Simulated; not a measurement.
# Simulated STM of Au(110)-(3x1)-Cu surface alloy, part 2 of 3

Aim: Tersoff-Hamann images and vacuum spectra of Au(110)-(3x1)-Cu surface alloy.

Plane-wave DFT, PBE-D3(BJ), built-in PAW (the session's first sound run).

So far, work function, upper face (eV): step 2 (relaxation) 4.79.

**3. Images and spectra**

This step: plane-wave DFT, PBE-D3(BJ), built-in PAW; Tersoff-Hamann images.

In the Tersoff-Hamann model the current follows the density of the states between the Fermi level and the bias, at the tip's place. That density is a faint tail, so the mesh is dense, empty bands are added and converged tightly, and narrow windows give the spectrum.

File input.yaml:

```yaml
crystal:
  lattice:
    - [4.08, 0.0, 0.0]
    - [0.0, 8.6549870017, 0.0]
    - [0.0, 0.0, 23.0699913345]
  atoms:
    - { symbol: Au, position: [0.0, 1.7e-09, 0.3684440049] }
    - { symbol: Au, position: [0.0, 0.3333333317, 0.3684440049] }
    - { symbol: Au, position: [0.0, 0.6666666667, 0.3684440049] }
    - { symbol: Au, position: [0.5, 0.1666666667, 0.4309710259] }
    - { symbol: Au, position: [0.5, 0.5000000017, 0.4309710259] }
    - { symbol: Au, position: [0.5, 0.8333333317, 0.4309710259] }
    - { symbol: Au, position: [0.0, -0.0002366218, 0.4951927017] }
    - { symbol: Au, position: [0.0, 0.3335699552, 0.4951927017] }
    - { symbol: Au, position: [0.0, 0.6666666667, 0.4950549349] }
    - { symbol: Au, position: [0.5, 0.1666666667, 0.5627429923] }
    - { symbol: Au, position: [0.5, 0.5043538882, 0.5650390067] }
    - { symbol: Au, position: [0.5, 0.8289794451, 0.5650390067] }
    - { symbol: Au, position: [0.0, -0.0043820952, 0.6192067327] }
    - { symbol: Au, position: [0.0, 0.3377154286, 0.6192067327] }
    - { symbol: Cu, position: [0.0, 0.6666666667, 0.6083900274] }
kpoints:
  mp_grid: { grid: [14, 8, 1] }
hamiltonian:
  xc: pbe
  dispersion: d3bj
scf:
  occupations: { method: fermi_dirac, width: 0.05 }
  convergence: { dr2_threshold: 1.0e-09 }
  n_extra_bands: 30
efield:
  axis: 3
  dipole_correction: true
  ramp_position: 0.97
  ramp_width: 0.06
output:
  band_densities:
    - { e_range: [-0.1, 0] }
    - { e_range: [-0.5, 0] }
    - { e_range: [-1.0, 0] }
    - { e_range: [0, 0.1] }
    - { e_range: [0, 0.5] }
    - { e_range: [0, 1.0] }
    - { e_range: [-2.0, -1.8] }
    - { e_range: [-1.8, -1.6] }
    - { e_range: [-1.6, -1.4] }
    - { e_range: [-1.4, -1.2] }
    - { e_range: [-1.2, -1.0] }
    - { e_range: [-1.0, -0.8] }
    - { e_range: [-0.8, -0.6] }
    - { e_range: [-0.6, -0.4] }
    - { e_range: [-0.4, -0.2] }
    - { e_range: [-0.2, 0.0] }
    - { e_range: [0.0, 0.2] }
    - { e_range: [0.2, 0.4] }
    - { e_range: [0.4, 0.6] }
    - { e_range: [0.6, 0.8] }
    - { e_range: [0.8, 1.0] }
    - { e_range: [1.0, 1.2] }
    - { e_range: [1.2, 1.4] }
    - { e_range: [1.4, 1.6] }
    - { e_range: [1.6, 1.8] }
    - { e_range: [1.8, 2.0] }
  band_residual_tolerance: 0.0001
  dos: { projected: true, e_range: [-5, 4] }
  write_potential: true
  write_density: true
  volumetric_format: npy
```

Started as:

```sh
dft run input.yaml --threads 4 --pin off --max-ram 12288MiB --backend cpu --events-out ev --progress --plain --runs-dir out
```

Numbers of over 12 decimals in the logs are rounded to 6 here.

What it wrote:

```text
[...]
Crystal: 15 atoms, lattice volume = 814.656 Å³
Basis set: ecut = 420 eV, 15869 PW (Γ)
Bands: 173, of which v1, the nominal top of the filled ones, is band 143 counted from 1 (142 counted from 0)
Symmetry: 4 space group operations
[...]
k-points: 40 of 112
[...]
SCF iter   1: F=—  HF=-190718.147996 eV  |F-HF|=—  |Δ(HF+E_count)|=         —  Δρ=2.03e-3  dr2=2.15e-1  ethr=1.77e-3  p=0.021 e·Å  D=4.66e-3 V/Å  ΔV_dip=-0.11 eV  dr2_dipole=2.19e-3  V_vac-E_F(+/−)=4.54/4.65 eV  ⟨swp⟩=7.2  Hψ=27945  notcnv=0  defer=453
[...]
SCF iter  11: F=-190718.168939 eV  HF=-190718.168939 eV  |F-HF|=3.49e-10  |Δ(HF+E_count)|=  7.28e-10  Δρ=1.53e-7  dr2=1.88e-10  ethr=1.00e-12  p=0.031 e·Å  D=6.91e-3 V/Å  ΔV_dip=-0.16 eV  dr2_dipole=2.64e-12  V_vac-E_F(+/−)=4.80/4.96 eV  ⟨swp⟩=4.3  Hψ=20333  notcnv=0
SCF 1 converged in 11 iterations: F = -190718.168939 eV  dr2 = 1.88e-10
[...]
SCF converged after 11 iterations
Free energy (F): -190718.168939 eV
[...]
Internal energy: -190718.129587 eV  (E = F + TS)
E sigma→0 (E₀):  -190718.149263 eV
Entropy (-TS):   -0.039352 eV (-2.623 meV/atom)
Fermi energy:    2.866630 eV
Dipole field:    D = 0.006912 V/Å  (p = 0.031117 e·Å, saw-weighted, corrected)
Work function:   Φ+ = 4.7970 eV   Φ− = 4.9565 eV
[...]
--- Band table (eV; the first three rows and the last of 40) ---
  k-point 0: bands = [... 139 lower, 1.2900, 1.5320, 1.6138, 2.7791, 2.8372, 3.4115, 5.3959, 5.4916, ... 26 higher]
  k-point 1: bands = [... 139 lower, 1.4425, 1.5212, 1.6343, 2.4761, 3.2296, 3.4645, 5.0926, 5.3347, ... 26 higher]
  k-point 2: bands = [... 139 lower, 1.6542, 1.7461, 1.9454, 2.2295, 3.5501, 3.7935, 4.4821, 4.7419, ... 26 higher]
  k-point 39: bands = [... 139 lower, 2.0098, 2.0767, 2.5978, 2.6132, 3.3221, 3.5476, 3.8850, 4.0233, ... 26 higher]
--- Band densities, each state counted as filled ---
  window                                       electrons  max residual (eV)  cut levels
  e_range: [-0.1, 0]                            0.428571             9.3e-7           0
  e_range: [-0.5, 0]                            1.821429             9.3e-7           0
  e_range: [-1, 0]                              4.339286             1.2e-6           0
  e_range: [0, 0.1]                             0.678571             4.0e-6           0
  e_range: [0, 0.5]                             2.678571             6.8e-6           0
  e_range: [0, 1]                               5.160714             2.0e-5           0
  e_range: [-2, -1.8]                           6.732143             9.0e-7           0
  e_range: [-1.8, -1.6]                         7.553571             1.3e-6           0
  e_range: [-1.6, -1.4]                         5.214286             1.3e-6           0
  e_range: [-1.4, -1.2]                         1.535714             1.3e-6           0
  e_range: [-1.2, -1]                           1.446429             1.3e-6           0
  e_range: [-1, -0.8]                           0.857143             1.2e-6           0
  e_range: [-0.8, -0.6]                         1.035714             1.2e-6           0
  e_range: [-0.6, -0.4]                         0.875000             1.0e-6           0
  e_range: [-0.4, -0.2]                         0.928571             9.0e-7           0
  e_range: [-0.2, 0]                            0.642857             9.3e-7           0
  e_range: [0, 0.2]                             1.196429             6.8e-6           0
  e_range: [0.2, 0.4]                           0.839286             6.1e-6           0
  e_range: [0.4, 0.6]                           0.892857             1.0e-5           0
  e_range: [0.6, 0.8]                           1.142857             1.8e-5           0
  e_range: [0.8, 1]                             1.089286             2.0e-5           0
  e_range: [1, 1.2]                             1.267857             1.5e-5           0
  e_range: [1.2, 1.4]                           1.089286             1.4e-5           0
  e_range: [1.4, 1.6]                           1.071429             1.2e-5           0
  e_range: [1.6, 1.8]                           1.000000             9.5e-6           0
  e_range: [1.8, 2]                             1.053571             7.1e-6           0
```

Run time: 2.9 min. Hardware: 4 threads of Intel Xeon Platinum 8375C at 2.90GHz (Ice Lake), shared host; peak memory 6.8 GiB; 11 min of CPU time.

The column dr2 measures how far the density is from self-consistency, as an energy; F and HF (Harris–Foulkes) agree once it is small.

Numbers from this step:

```
energy at zero smearing        : -190718.1493 eV
work function, upper face      : 4.797 eV
work function, lower face      : 4.956 eV
dipole along the normal        : 0.03112 e·Å
decay constant at -0.1 V       : 1.248 Å⁻¹
decay constant at -0.5 V       : 1.267 Å⁻¹
decay constant at -1 V         : 1.266 Å⁻¹
decay constant at +0.1 V       : 1.270 Å⁻¹
decay constant at +0.5 V       : 1.235 Å⁻¹
decay constant at +1 V         : 1.057 Å⁻¹
step between the vacuum levels : -0.1595 eV
```

Tip height over the top atom over a1 and a2. Constant current at the density 4.164e-06 e/Å^3, sample bias +0.1 V.

Ten even steps from '_' (3.19 Å) to '@' (3.72 Å), each cell a mean:
```
@@@@@@@@@@%%%%####****++==============++****####%%%%@@@@@@@@
@@@@@@%%%%%%####****++====----------====++****####%%%%%%@@@@
%%##########****++====----::::::::::----====++****##########
********++++++====----::::..........::::----====++++++******
++++++======------::::....__________....::::------======++++
========------::::......______________......::::------======
==----------::::::....__________________....::::::----------
==----------::::::....__________________....::::::----------
========------::::......______________......::::------======
++++++++======----::::....__________....::::----======++++++
********++++++====----::::..........::::----====++++++******
%%%%%%######****++++==----::::::::::----==++++****######%%%%
@@@@@@%%%%%%####****++====----------====++****####%%%%%%@@@@
@@@@@@@@@@%%%%####****++==============++****####%%%%@@@@@@@@
@@@@@@@@@@%%%%%%##****++++==========++++****##%%%%%%@@@@@@@@
@@@@@@@@%%%%%%####**++++====------====++++**####%%%%%%@@@@@@
%%%%%%%%%%####****++++==------::------==++++****####%%%%%%%%
%%%%%%######****++++==----::::::::::----==++++****######%%%%
%%%%%%######****++++==----::::::::::----==++++****######%%%%
%%%%%%%%%%####****++++==--------------==++++****####%%%%%%%%
@@@@@@@@%%%%%%####**++++====------====++++**####%%%%%%@@@@@@
@@@@@@@@@@%%%%%%##****++++==========++++****##%%%%%%@@@@@@@@
```
Columns: a1 from 0 to 0.967; rows upwards: a2 from 0 to 0.967.

Tip height over the top atom over a1 and a2. Constant current at the density 9.954e-05 e/Å^3, sample bias +1 V.

Values in Å, 12 rows by 16 columns, each cell a mean:
```
3.66 3.65 3.63 3.59 3.55 3.50 3.45 3.42 3.41 3.43 3.47 3.52 3.57 3.61 3.64 3.66
3.58 3.57 3.54 3.51 3.46 3.41 3.37 3.34 3.33 3.35 3.39 3.44 3.48 3.53 3.56 3.57
3.47 3.45 3.43 3.39 3.35 3.30 3.26 3.23 3.22 3.24 3.28 3.33 3.37 3.41 3.44 3.46
3.41 3.40 3.37 3.34 3.29 3.25 3.21 3.18 3.17 3.19 3.22 3.27 3.31 3.35 3.38 3.40
3.42 3.41 3.39 3.35 3.31 3.26 3.22 3.19 3.18 3.20 3.24 3.28 3.33 3.37 3.40 3.42
3.51 3.50 3.47 3.44 3.39 3.34 3.30 3.27 3.26 3.28 3.32 3.36 3.41 3.45 3.48 3.50
3.62 3.61 3.58 3.55 3.50 3.45 3.41 3.38 3.37 3.39 3.43 3.48 3.53 3.57 3.60 3.62
3.68 3.67 3.65 3.61 3.57 3.52 3.47 3.44 3.43 3.45 3.49 3.54 3.59 3.63 3.66 3.68
3.69 3.68 3.65 3.62 3.57 3.52 3.47 3.44 3.43 3.45 3.49 3.54 3.59 3.64 3.67 3.69
3.67 3.66 3.63 3.59 3.55 3.49 3.44 3.41 3.40 3.42 3.47 3.52 3.57 3.61 3.65 3.67
3.68 3.67 3.64 3.60 3.55 3.50 3.45 3.42 3.41 3.43 3.48 3.53 3.58 3.62 3.65 3.67
3.69 3.68 3.66 3.62 3.58 3.52 3.48 3.44 3.44 3.46 3.50 3.55 3.60 3.64 3.67 3.69
```
Columns: a1 from 0 to 0.967; rows upwards: a2 from 0 to 0.967.

Tip height over the top atom over a1 and a2. Constant current at the density 1.355e-05 e/Å^3, sample bias -0.5 V.

Ten even steps from '_' (3.18 Å) to '@' (3.70 Å), each cell a mean:
```
@@@@@@@@@@%%%%%%####****++++++++++++++****####%%%%%%@@@@@@@@
%%%%%%%%%%%%####****++++++==========++++++****####%%%%%%%%%%
##########******++++======----------======++++******########
******++++++++====----::::::::::::::::::----====++++++++****
++==========------::::..................::::------==========
====--------::::::......______________......::::::--------==
----------::::::......__________________......::::::--------
----------::::::......__________________......::::::--------
======--------::::......______________......::::--------====
++++========------::::..................::::------========++
******++++++++====------::::::::::::::------====++++++++****
############****++++======----------======++++****##########
%%%%%%%%%%%%####****++++++==========++++++****####%%%%%%%%%%
@@@@@@@@@@%%%%%%####****++++++++++++++****####%%%%%%@@@@@@@@
@@@@@@@@@@@@%%%%####******++++++++++******####%%%%@@@@@@@@@@
@@@@@@@@@@%%%%%%####****++++++++++++++****####%%%%%%@@@@@@@@
@@@@@@@@%%%%%%####****++++++======++++++****####%%%%%%@@@@@@
@@@@%%%%%%%%####****++++++==========++++++****####%%%%%%%%@@
@@@@%%%%%%%%####****++++++==========++++++****####%%%%%%%%@@
@@@@@@@@%%%%%%####****++++++++==++++++++****####%%%%%%@@@@@@
@@@@@@@@@@%%%%%%####****++++++++++++++****####%%%%%%@@@@@@@@
@@@@@@@@@@@@%%%%####******++++++++++******####%%%%@@@@@@@@@@
```
Columns: a1 from 0 to 0.967; rows upwards: a2 from 0 to 0.967.

Tip height over the top atom over a1 and a2. Constant current at the density 3.149e-05 e/Å^3, sample bias -1 V.

Values in Å, 12 rows by 16 columns, each cell a mean:
```
3.66 3.65 3.63 3.59 3.55 3.51 3.46 3.44 3.43 3.45 3.48 3.53 3.57 3.61 3.64 3.65
3.58 3.57 3.55 3.52 3.48 3.43 3.39 3.37 3.36 3.38 3.41 3.45 3.50 3.53 3.56 3.58
3.48 3.47 3.45 3.42 3.38 3.34 3.31 3.28 3.28 3.29 3.32 3.36 3.40 3.44 3.46 3.48
3.44 3.43 3.41 3.38 3.34 3.31 3.27 3.25 3.24 3.26 3.29 3.32 3.36 3.39 3.42 3.43
3.45 3.44 3.42 3.39 3.35 3.31 3.28 3.26 3.25 3.27 3.30 3.33 3.37 3.40 3.43 3.45
3.51 3.51 3.48 3.45 3.41 3.37 3.34 3.31 3.31 3.32 3.35 3.39 3.43 3.47 3.50 3.51
3.62 3.61 3.59 3.55 3.51 3.47 3.43 3.40 3.39 3.41 3.45 3.49 3.53 3.57 3.60 3.61
3.67 3.66 3.64 3.61 3.57 3.52 3.48 3.45 3.44 3.46 3.50 3.54 3.59 3.62 3.65 3.67
3.66 3.65 3.63 3.59 3.55 3.50 3.46 3.43 3.42 3.44 3.48 3.52 3.57 3.61 3.64 3.65
3.62 3.61 3.59 3.55 3.51 3.46 3.42 3.38 3.38 3.40 3.43 3.48 3.53 3.57 3.60 3.62
3.63 3.62 3.60 3.56 3.52 3.47 3.43 3.40 3.39 3.41 3.45 3.50 3.54 3.58 3.61 3.63
3.67 3.66 3.64 3.60 3.56 3.52 3.47 3.44 3.44 3.46 3.49 3.54 3.58 3.62 3.65 3.67
```
Columns: a1 from 0 to 0.967; rows upwards: a2 from 0 to 0.967.

Density over a1 and a2. Constant height 3.5 Å over the top atom, sample bias +0.5 V.

Ten even steps from '_' (0.59 × 1e-5 e/Å³) to '@' (3.24 × 1e-5 e/Å³), each cell a mean:
```
%%%%%%%%####****++++====--------------====++++****####%%%%%%
########****++++====------::::::::::------====++++****######
++++++++++====------::::::::......::::::::------====++++++++
------------::::::::......................::::::::----------
::::::::::::..........__________________..........::::::::::
................______________________________..............
............______________________________________..........
............______________________________________..........
................______________________________..............
::::::::::::..........__________________..........::::::::::
------------::::::::......................::::::::----------
++++++++++======----::::::::::..::::::::::----======++++++++
########****++++====------::::::::::------====++++****######
@@@@%%%%%%####**++++====--------------====++++**####%%%%%%@@
@@@@@@@@%%%%####**++++======------======++++**####%%%%@@@@@@
@@@@@@@@%%%%####**++++======------======++++**####%%%%@@@@@@
@@@@@@@@%%%%##****++++====----------====++++****##%%%%@@@@@@
@@@@%%%%%%####****++======----------======++****####%%%%%%@@
@@@@%%%%%%####****++======----------======++****####%%%%%%@@
@@@@@@@@%%%%##****++++====----------====++++****##%%%%@@@@@@
@@@@@@@@%%%%####**++++======------======++++**####%%%%@@@@@@
@@@@@@@@%%%%####**++++======------======++++**####%%%%@@@@@@
```
Columns: a1 from 0 to 0.967; rows upwards: a2 from 0 to 0.967.

The local density of states 4 A over the top atom by energy, zero at the Fermi level; values in e/(Å³ eV):

```
energy (eV)  mean over the cell  over Cu (atom 15)  over Au (atom 13)
      -1.90              3.8e-6             1.2e-6             9.3e-6
      -1.70              4.7e-6             2.4e-6             8.3e-6
      -1.50              4.2e-6             4.0e-6             7.9e-6
      -1.30              1.1e-5             8.5e-6             1.5e-5
      -1.10              2.4e-5             1.9e-5             3.8e-5
      -0.90              8.6e-6             8.4e-6             1.3e-5
      -0.70              1.3e-5             1.0e-5             1.8e-5
      -0.50              4.7e-6             5.0e-6             6.1e-6
      -0.30              1.2e-5             8.9e-6             2.0e-5
      -0.10              6.5e-6             4.4e-6             9.9e-6
      -0.05              1.0e-5             5.6e-6             1.6e-5
       0.05              1.2e-5             8.8e-6             2.0e-5
       0.10              8.6e-6             6.4e-6             1.4e-5
       0.30              8.9e-6             4.5e-6             1.5e-5
       0.50              2.6e-5             2.0e-5             3.8e-5
       0.70              6.4e-5             5.1e-5             8.9e-5
       0.90              6.6e-5             5.9e-5             9.3e-5
       1.10              7.1e-5             5.5e-5             1.1e-4
       1.30              6.0e-5             5.5e-5             9.0e-5
       1.50              7.8e-5             6.2e-5             1.2e-4
       1.70              6.2e-5             6.4e-5             9.1e-5
       1.90              8.7e-5             9.3e-5             1.4e-4
```

(Continued in part 3 of 3.)

[Logs are printed without paths, hosts, clocks, repeated set-up lines and the standing remarks that a program may print on its own settings, such as how far it seeks lower states.]

[Hosts, paths, dates, database ids (printed as entryN), source tags and the programs' standing remarks are cut or masked in the printed files.]
